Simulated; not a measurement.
## Stack of 2H-MoSSe under 1T-NiS2, upper layer turned by 180° in a perpendicular field

What dipole does a perpendicular field induce in the stack of 2H-MoSSe under 1T-NiS2, upper layer turned by 180°, and does the gap follow? A positive field points along +c.

Method: plane-wave DFT, PBE-D3(BJ), built-in PAW.

This is a report of a sequence of runs, with most program output left out.

## 1. The structure

The cell holds 6 atoms: 1 Se, 1 Mo, 3 S and 1 Ni. Cell: a = 3.300 Å, b = 3.300 Å, c = 47.830 Å, α = 90.0°, β = 90.0°, γ = 120.0°. Regions: layer 1: 2H-MoSSe, 3 atoms (1 Se, 1 Mo and 1 S); layer 2: 1T-NiS2, 3 atoms (2 S and 1 Ni). Vacuum lies along c.

## 2. Relaxation

The starting cell is a guess, so the in-plane lattice and the atoms are relaxed first, with the slab cut off from its images along the normal.

The input, input.yaml:

```yaml
crystal:
  lattice:
    - [3.3, 0.0, 0.0]
    - [-1.65, 2.8578838325, 0.0]
    - [0.0, 0.0, 47.8304841183]
  atoms:
    - { symbol: Se, position: [0.3333333333, 0.6666666667, 0.4118712232] }
    - { symbol: Mo, position: [0.0, 0.0, 0.4496802795] }
    - { symbol: S, position: [0.3333333333, 0.6666666667, 0.4828107389] }
    - { symbol: S, position: [0.6666666667, 0.3333333333, 0.545532245] }
    - { symbol: Ni, position: [0.3333333333, 0.6666666667, 0.5668305109] }
    - { symbol: S, position: [0.0, 0.0, 0.5881287768] }
  periodic: [true, true, false]
kpoints:
  mp_grid: { grid: [12, 12, 1] }
hamiltonian:
  xc: pbe
  dispersion: d3bj
scf:
  occupations: { method: fermi_dirac, width: 0.05 }
  convergence: { dr2_threshold: 1.0e-09 }
relax:
  f_tol: 0.004
  max_steps: 90
  cell: {}
output:
  write_potential: true
  write_density: true
  volumetric_format: npy
```

Started as:

```bash
dft run input.yaml --threads 2 --pin off --max-ram 4096MiB --backend cpu --events-out ev --progress --plain --runs-dir out
```

The job ended after 8.1 min (2 threads of AMD EPYC (Zen 3), shared host; peak memory 0.84 GiB; 14 min of CPU time).

This run has no spin polarisation, although Ni can carry a moment.

The steps of the relaxation:

```tsv
step	energy less that of the first step (eV)	largest force component (eV/Å)	volume (Å³)
1	0.0000	2.3908	451.09
2	-0.4037	1.9153	445.54
3	-0.5467	0.4460	431.85
4	-0.5750	0.0789	440.83
5	-0.5757	0.0204	441.20
6	-0.5757	0.0012	440.98
7*	-0.5754	0.0012	440.98
```

Relaxation steps marked * repeat the geometry before them on a plane-wave basis chosen anew for their cell, so energy and pressure can jump there.

Forces are held to the 6 operations that the run works with; a distortion that breaks them can't arise in this run.

```tsv
cell as run	before	after	change
a (Å)	3.300	3.263	-1.1 %
b (Å)	3.300	3.263	-1.1 %
```

The atoms that moved most (Å, along periodic axes as changes of fractional coordinates times the final cell, across vacuum about the mean position):

```tsv
atom	dx	dy	dz	length
S4	0.000	0.000	-0.250	0.250
Se1	0.000	0.000	0.167	0.167
S6	0.000	0.000	0.118	0.118
Ni5	0.000	0.000	-0.069	0.069
Mo2	0.000	0.000	0.052	0.052
S3	0.000	0.000	-0.019	0.019
```

The relaxed structure:

```xyz
6
Lattice="3.2628 0.0000 0.0000 -1.6314 2.8257 0.0000 0.0000 0.0000 47.8305" Properties=species:S:1:pos:R:3
Se    0.0000    1.8838   19.8669
Mo    0.0000    0.0000   21.5604
S     0.0000    1.8838   23.0745
S     1.6314    0.9419   25.8435
Ni    0.0000    1.8838   27.0427
S     0.0000    0.0000   28.2487
```

This step gave:

| Item | Value |
| --- | --- |
| energy at zero smearing | -18975.9924 eV |

The lattice constant a goes from 3.300 to 3.263 Å.

## 3. Atoms held, field 0, start network

A sawtooth potential applies the field, turning back in the middle of the vacuum. With the dipole correction the typed value is the field outside the slab. The induced dipole is small, so the SCF threshold is tight.

The cell differs from the one that the last finished run ended in (c 47.830 → 26.382 Å).

The input, input.yaml:

```yaml
crystal:
  lattice:
    - [3.2628144425, 0.0, 0.0]
    - [-1.6314072212, 2.825680195, 0.0]
    - [0.0, 0.0, 26.3817830578]
  atoms:
    - { symbol: Se, position: [0.3333333333, 0.6666666667, 0.3411444928] }
    - { symbol: Mo, position: [0.0, 0.0, 0.4053348594] }
    - { symbol: S, position: [0.3333333333, 0.6666666667, 0.4627274991] }
    - { symbol: S, position: [0.6666666667, 0.3333333333, 0.56768541] }
    - { symbol: Ni, position: [0.3333333333, 0.6666666667, 0.6131415114] }
    - { symbol: S, position: [0.0, 0.0, 0.6588555072] }
kpoints:
  mp_grid: { grid: [18, 18, 1] }
  band_path:
    path: [[0, 0, 0], [0.5, 0, 0], [0.33333333, 0.33333333, 0], [0, 0, 0]]
    npoints: 16
hamiltonian:
  xc: pbe
  dispersion: d3bj
scf:
  occupations: { method: fermi_dirac, width: 0.02585 }
  convergence: { dr2_threshold: 1.0e-10 }
efield:
  axis: 3
  dipole_correction: true
  ramp_position: 0.97
  ramp_width: 0.06
  amplitude: 0
output:
  dos: { projected: true, e_range: [-6, 5] }
  write_potential: true
  write_density: true
  volumetric_format: npy
  elf: true
```

Elapsed: 81 s, on 2 threads; peak memory 0.76 GiB.

This step gave:

* energy at zero smearing: -18975.9945 eV
* dipole along the normal: -0.04311 e·Å
* gap along the path: 0.09675 eV
* smallest direct gap along the path: 0.9801 eV
* step between the vacuum levels: 0.8461 eV
* ionisation energy, upper face: 5.369 eV
* electron affinity, upper face: 5.272 eV
* ionisation energy, lower face: 4.522 eV
* gap, the smaller of path and mesh: 0.09675 eV

Running mean over a fixed 2.8 Å (it still follows the layers) of the planar mean; the ramp of the sawtooth is left out. The electron's electrostatic potential energy less the Fermi level by z:

```tsv
z (Å)	electron's electrostatic potential energy less the Fermi level (eV)
3.5	4.48
4.0	4.48
4.5	4.48
5.0	4.47
5.5	4.46
6.0	4.42
6.5	4.23
7.0	3.39
7.5	1.74
8.0	-0.0842
8.5	-1.96
9.0	-4.62
9.5	-8.16
10.0	-9.98
10.5	-10.4
11.0	-10.7
11.5	-10.3
12.0	-7.29
12.5	-3.62
13.0	-1.74
13.5	-1.36
14.0	-1.57
14.5	-3.04
15.0	-5.79
15.5	-8.15
16.0	-9.30
16.5	-9.11
17.0	-7.51
17.5	-4.81
18.0	-1.84
18.5	0.698
19.0	3.06
19.5	4.73
20.0	5.19
20.5	5.29
21.0	5.32
21.5	5.32
22.0	5.32
22.5	5.32
23.0	5.32
```

The density of states has structure finer than the step of the table below, so its rows give means over 0.25 eV, whole bins alone (the curve runs from -6 to 2.05 eV). Peaks (eV: height): -4.700: 23.4, -4.510: 13.9, -4.210: 14.5, -3.790: 14.7, -2.500: 22.4, 1.170: 14.4, 1.250: 13.6.

Density of states against energy, zero at the Fermi level of the run, which the smearing sets inside the gap; means over each step:

```tsv
energy (eV)	density of states (states/eV a cell)
-5.75	3.36
-5.50	7.24
-5.25	3.83
-5.00	3.31
-4.75	8.51
-4.50	5.62
-4.25	6.27
-4.00	4.40
-3.75	7.21
-3.50	4.20
-3.25	5.52
-3.00	3.08
-2.75	4.61
-2.50	12.5
-2.25	6.45
-2.00	6.96
-1.75	4.85
-1.50	5.12
-1.25	5.58
-1.00	3.08
-0.75	1.37
-0.50	1.08
-0.25	0.630
0.00	0.715
0.25	2.46
0.50	3.03
0.75	4.02
1.00	4.57
1.25	8.15
1.50	4.98
1.75	2.60
```

Projected DOS per atom over height of the atomic layer and energy from the Fermi level. Layers: Se Mo S S Ni S from below.

Values in states/eV, 22 rows by 6 columns, each cell a mean:
```
0.43 1.56 0.85 0.07 0.02 0.03
0.75 2.45 0.44 0.27 0.19 0.27
0.97 2.88 0.35 0.93 0.72 0.96
0.11 0.64 0.09 1.12 1.10 1.18
0.03 0.12 0.05 0.88 0.93 0.91
0.01 0.06 0.04 0.32 0.34 0.32
0.00 0.10 0.12 0.27 0.03 0.23
0.01 0.09 0.09 0.45 0.14 0.43
0.18 1.01 0.22 0.69 0.50 0.78
0.39 2.00 0.64 0.80 0.98 0.87
0.69 0.64 0.43 0.71 1.80 0.80
1.21 0.81 0.67 0.77 2.28 0.79
1.79 1.30 1.33 0.70 4.83 0.72
0.49 0.29 0.34 0.45 1.08 0.42
0.43 0.90 0.71 0.46 2.01 0.47
0.71 1.12 1.09 0.55 1.47 0.50
0.88 1.06 1.15 0.53 1.19 0.60
0.81 0.81 0.68 0.85 2.12 1.00
1.01 1.00 1.40 0.75 2.20 0.82
0.53 0.40 0.31 0.74 0.88 0.66
0.83 0.70 0.81 1.31 1.12 1.58
0.85 1.01 0.99 0.70 0.45 0.44
```
Columns: height of the atomic layer (Å) from 9 to 17.4 (not evenly spaced); rows upwards: energy from the Fermi level (eV) from -5.96 to 2.05.

Electronic bands along the path, in eV, zero at the Fermi level of the run, which the smearing sets inside the gap:

```tsv
point	band 30	band 31	band 32	band 33	band 34	band 35	band 36	band 37
Γ	-1.45	-0.27	-0.27	-0.06	1.59	1.59	1.95	1.95
halfway	-1.67	-1.38	-1.07	-1.06	0.28	1.22	1.28	1.53
M	-2.40	-2.26	-1.65	-1.43	0.98	1.18	1.32	1.68
halfway	-2.60	-2.09	-1.84	-1.08	0.49	0.80	1.09	1.95
K	-2.69	-1.89	-1.86	-0.84	0.32	0.37	0.67	2.18
halfway	-1.77	-1.67	-1.37	-0.92	0.40	0.72	1.06	1.46
Γ	-1.45	-0.27	-0.27	-0.06	1.59	1.59	1.95	1.95
```

ELF in the ca plane at fractional y = 0.667, with atoms of Se and S and Ni within 0.2 Å of it. It is the smooth field of the valence electrons, not physical close to the nuclei.

Values, 5 rows by 16 columns, each cell a mean:
```
0.00 0.00 0.00 0.01 0.08 0.26 0.21 0.28 0.22 0.14 0.28 0.73 0.40 0.52 0.73 0.40
0.00 0.00 0.00 0.07 0.39 0.59 0.41 0.22 0.52 0.48 0.20 0.62 0.33 0.42 0.61 0.26
0.00 0.00 0.02 0.33 0.82 0.63 0.61 0.31 0.63 0.80 0.23 0.21 0.31 0.26 0.18 0.03
0.00 0.00 0.03 0.39 0.86 0.50 0.57 0.33 0.48 0.75 0.27 0.13 0.40 0.30 0.12 0.02
0.00 0.00 0.01 0.16 0.63 0.73 0.55 0.24 0.69 0.71 0.16 0.46 0.26 0.33 0.45 0.15
```
Columns run along c (16.0 Å, from fractional 0.13 to 0.74 of the cell), rows up along a (3.3 Å). Atoms in or near the plane, at fractional coordinates: Se at (0.34, 0.33), S at (0.46, 0.33), Ni at (0.61, 0.33).

Valence density in the ca plane at fractional y = 0.667, with atoms of Se and S and Ni within 0.2 Å of it. It is the smooth field of the valence electrons, not physical close to the nuclei.

Ten steps, logarithmic in the rise over the least value, from '0' (0 e/Å³) to '9' (35 e/Å³), each cell a mean:
```
00000000000000001112211100000011111111111000
00000000000000001112211100000011111111111000
00000000000000111111111111000001111111110000
00000000000001344211112222100000124542100000
00000000000013687421112222210000138973100000
00000000000013698421112212210000148983100000
00000000000012454211112222210000125642100000
00000000000001122111111221100001111211110000
```
Columns run along c (16.0 Å, from fractional 0.13 to 0.74 of the cell), rows up along a (3.3 Å). Atoms in or near the plane, at fractional coordinates: Se at (0.34, 0.33), S at (0.46, 0.33), Ni at (0.61, 0.33).

Electrostatic potential energy in the ca plane at fractional y = 0.667, with atoms of Se and S and Ni within 0.2 Å of it. With pseudopotentials it is smooth inside the atoms' cores, unlike the true potential.

Values in eV, 5 rows by 16 columns, each cell a mean:
```
  7   7   7   7   7   6   5   3  -8  -8   3   6   3  -3   2  -4
  7   7   7   7   7   6   2  -4  -4  -4  -2   5   4  -1  -2  -1
  7   7   7   7   7   6  -8 -14  -3  -6 -31  -4   6  -5 -34  -5
  7   7   7   7   7   6  -9 -10  -4  -8 -33  -7   6  -9 -37  -8
  7   7   7   7   7   6  -2 -11  -3  -3 -12   3   5   0 -13   0
```
Columns run along c (16.0 Å, from fractional 0.07 to 0.68 of the cell; values clipped at the 3rd and 97th percentile), rows up along a (3.3 Å). Atoms in or near the plane, at fractional coordinates: Se at (0.34, 0.33), S at (0.46, 0.33), Ni at (0.61, 0.33).

The gap is 0.10 eV, with the valence edge 5.37 eV and the conduction edge 5.27 eV under the upper vacuum level.

## 4. Single point, field 0.1 V/Å

input.yaml, as its differences from that of step 3:

```diff
@@ -26,7 +26,6 @@
   dipole_correction: true
-  ramp_position: 0.97
-  ramp_width: 0.06
-  amplitude: 0
+  ramp_position: 0.9526
+  ramp_width: 0.0891
+  amplitude: 0.1
 output:
-  dos: { projected: true, e_range: [-6, 5] }
   write_potential: true
@@ -34,2 +33 @@
   volumetric_format: npy
-  elf: true
```

Run time: 89 s. Hardware: 2 threads; peak memory 0.74 GiB.

The dipole is 0.00878 e·Å, 0.0519 e·Å from its value without field, and the gap 0.118 eV.

## 5. Atoms held, field -0.1 V/Å

input.yaml, as its differences from that of step 4:

```diff
@@ -28,3 +28,3 @@
   ramp_width: 0.0891
-  amplitude: 0.1
+  amplitude: -0.1
 output:
```

Wall time 88 s (2 threads); peak memory 0.75 GiB.

The dipole is -0.0952 e·Å, -0.0521 e·Å from its value without field, and the gap 0.077 eV.

## 6. Response, atoms held

This step: plane-wave DFT, PBE-D3(BJ), built-in PAW; response to a field along the normal, atoms held.

The dipoles give the slope, and the difference of two potentials shows where the field is screened.

Numbers from this step:

* equivalent conductor thickness p/(ε₀AE): 10.20 Å
* distance between the outer atoms: 8.382 Å

The dipole of the cell by applied field:

```tsv
applied field (V/Å)	dipole of the cell (e·Å)
-0.1000	-0.0952
0.0000	-0.0431
0.1000	0.00878
```

Local field over the applied field, running mean. From the potentials at -0.1 and 0.1 V/Å; running mean over 2.8 Å. Local field over applied field against z:

```tsv
z (Å)	local field over applied field
5	0.994
6	0.952
7	0.764
8	0.450
9	0.160
10	0.0441
11	0.0361
12	0.0704
13	0.116
14	0.112
15	0.0596
16	0.0134
17	0.0861
18	0.350
19	0.682
20	0.921
21	0.989
22	0.999
```

Electrons, planar mean, per unit field. Induced electron density against z:

```tsv
z (Å)	induced electron density (e/Å³ per V/Å)
4.5	7.3e-6
5.0	2.3e-5
5.5	6.8e-5
6.0	1.9e-4
6.5	5.2e-4
7.0	0.00128
7.5	0.00268
8.0	0.00349
8.5	0.00150
9.0	8.3e-4
9.5	5.1e-4
10.0	-6.4e-4
10.5	1.4e-4
11.0	-4.1e-5
11.5	1.8e-4
12.0	-5.1e-4
12.5	-4.2e-4
13.0	-7.5e-4
13.5	-2.3e-4
14.0	8.1e-4
14.5	8.0e-4
15.0	3.4e-4
15.5	1.8e-4
16.0	6.4e-5
16.5	1.5e-4
17.0	-6.6e-4
17.5	-0.00108
18.0	-0.00278
18.5	-0.00343
19.0	-0.00197
19.5	-8.4e-4
20.0	-3.3e-4
20.5	-1.2e-4
21.0	-4.2e-5
21.5	-1.4e-5
22.0	-4.5e-6
```

The smaller of the gaps on the path and on the k-mesh, counted as 0 under 0.03 eV. Table of gap by applied field:

```tsv
applied field (V/Å)	gap (eV)
-0.1000	0.0768
0.0000	0.0968
0.1000	0.118
```

By hand: between -0.1 and 0.1 V/Å the dipole changes by 0.1039 e·Å, a slope of 0.5197 e·Å²/V. A perfect conductor of thickness t has p = ε₀AEt, so t = 180.95 × 0.5197 / 9.220 = 10.20 Å (e/ε₀ = 180.95 V·Å, A in Å²).

The induced dipole is that of a conductor 10.20 Å thick.

## 7. What came out

| Item | Value |
| --- | --- |
| gap without field | 0.0968 eV |
| ionisation energy, upper face | 5.37 eV |
| electron affinity, upper face | 5.27 eV |
| step between the vacuum levels | 0.846 eV |
| equivalent conductor thickness, atoms held | 10.2 Å |

**Reading.** The induced dipole equals that of a perfect conductor 10.20 Å thick, while the outer atoms lie 8.38 Å apart; an out-of-plane ε follows only once a thickness t is chosen, by 1 − 1/ε = 10.20 Å / t. The two faces differ: the vacuum level above lies 0.85 eV higher than the one below. The gap goes from 0.10 eV to 0.08 eV at -0.1 V/Å. Semilocal functionals give gaps that are too small, and excitons are not included. The main runs have no spin polarisation; a magnetic state could lie lower and would change these results. Spin-orbit coupling is left out, which matters for the bands of elements this heavy.

[Logs are printed without paths, hosts, clocks, repeated set-up lines and the standing remarks that a program may print on its own settings, such as how far it seeks lower states.]

[Hosts, paths, dates, database ids (printed as entryN), source tags and the programs' standing remarks are cut or masked in the printed files.]

[Maps of the electrostatic potential energy from the program leave out the sawtooth potential of an applied field or a dipole correction, so their vacuum need not be flat; planar profiles and work functions include it.]

[The density of states shown here was stored with 400 of the rows of the run's finer table, so its peaks can read low, often by over a quarter, or be missed, and its means over a window can be off by a tenth or more.]
